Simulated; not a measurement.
Entries from a set of simulations; values are calculated unless marked as measured.

```json
{"subject": "3-layer 1T-SnSe2 (AA) in a perpendicular field", "lattice_ang": [[3.8354, 0.0, 0.0], [-1.9177, 3.3216, 0.0], [0.0, 0.0, 33.1965]], "atoms": [["Se", 0.6667, 0.3333, 0.2711], ["Sn", 0.0, 1.0, 0.3192], ["Se", 0.3333, 0.6667, 0.3673], ["Se", 0.6667, 0.3333, 0.4519], ["Sn", 0.0, 1.0, 0.5], ["Se", 0.3333, 0.6667, 0.5481], ["Se", 0.6667, 0.3333, 0.6327], ["Sn", 1.0, 0.0, 0.6808], ["Se", 0.3333, 0.6667, 0.7289]], "method": "plane-wave DFT, PBE-D3(BJ), built-in PAW (and 1 further level or step)", "program": "unnamed code", "settings_of_one_run": "cutoff 420 eV, 12×12×1 k-mesh, smearing width 0.02585 eV, 3 layers, stack 3-layer 1T-SnSe2 (AA), PAW set soft 2", "cost": "12 runs, 25 min in all on 4 threads of Intel Xeon at 2.50GHz (Skylake/Cascade Lake), shared host (the runs of this entry)", "notes": "The program’s warnings: xc potential rough in thin density. Semilocal functionals give gaps that are too small, and excitons are not included. Spin-orbit coupling is left out, which matters for the bands of elements this heavy.", "results": {"gap_without_field": "0.642 eV", "ionisation_energy_upper_face": "5.89 eV", "electron_affinity_upper_face": "5.25 eV", "equivalent_conductor_thickness_atoms_held": "16.4 Å"}}
```

[Logs are printed without paths, hosts, clocks, repeated set-up lines and the standing remarks that a program may print on its own settings, such as how far it seeks lower states.]

[Hosts, paths, dates, database ids (printed as entryN), source tags and the programs' standing remarks are cut or masked in the printed files.]

[Maps of the electrostatic potential energy from the program leave out the sawtooth potential of an applied field or a dipole correction, so their vacuum need not be flat; planar profiles and work functions include it.]
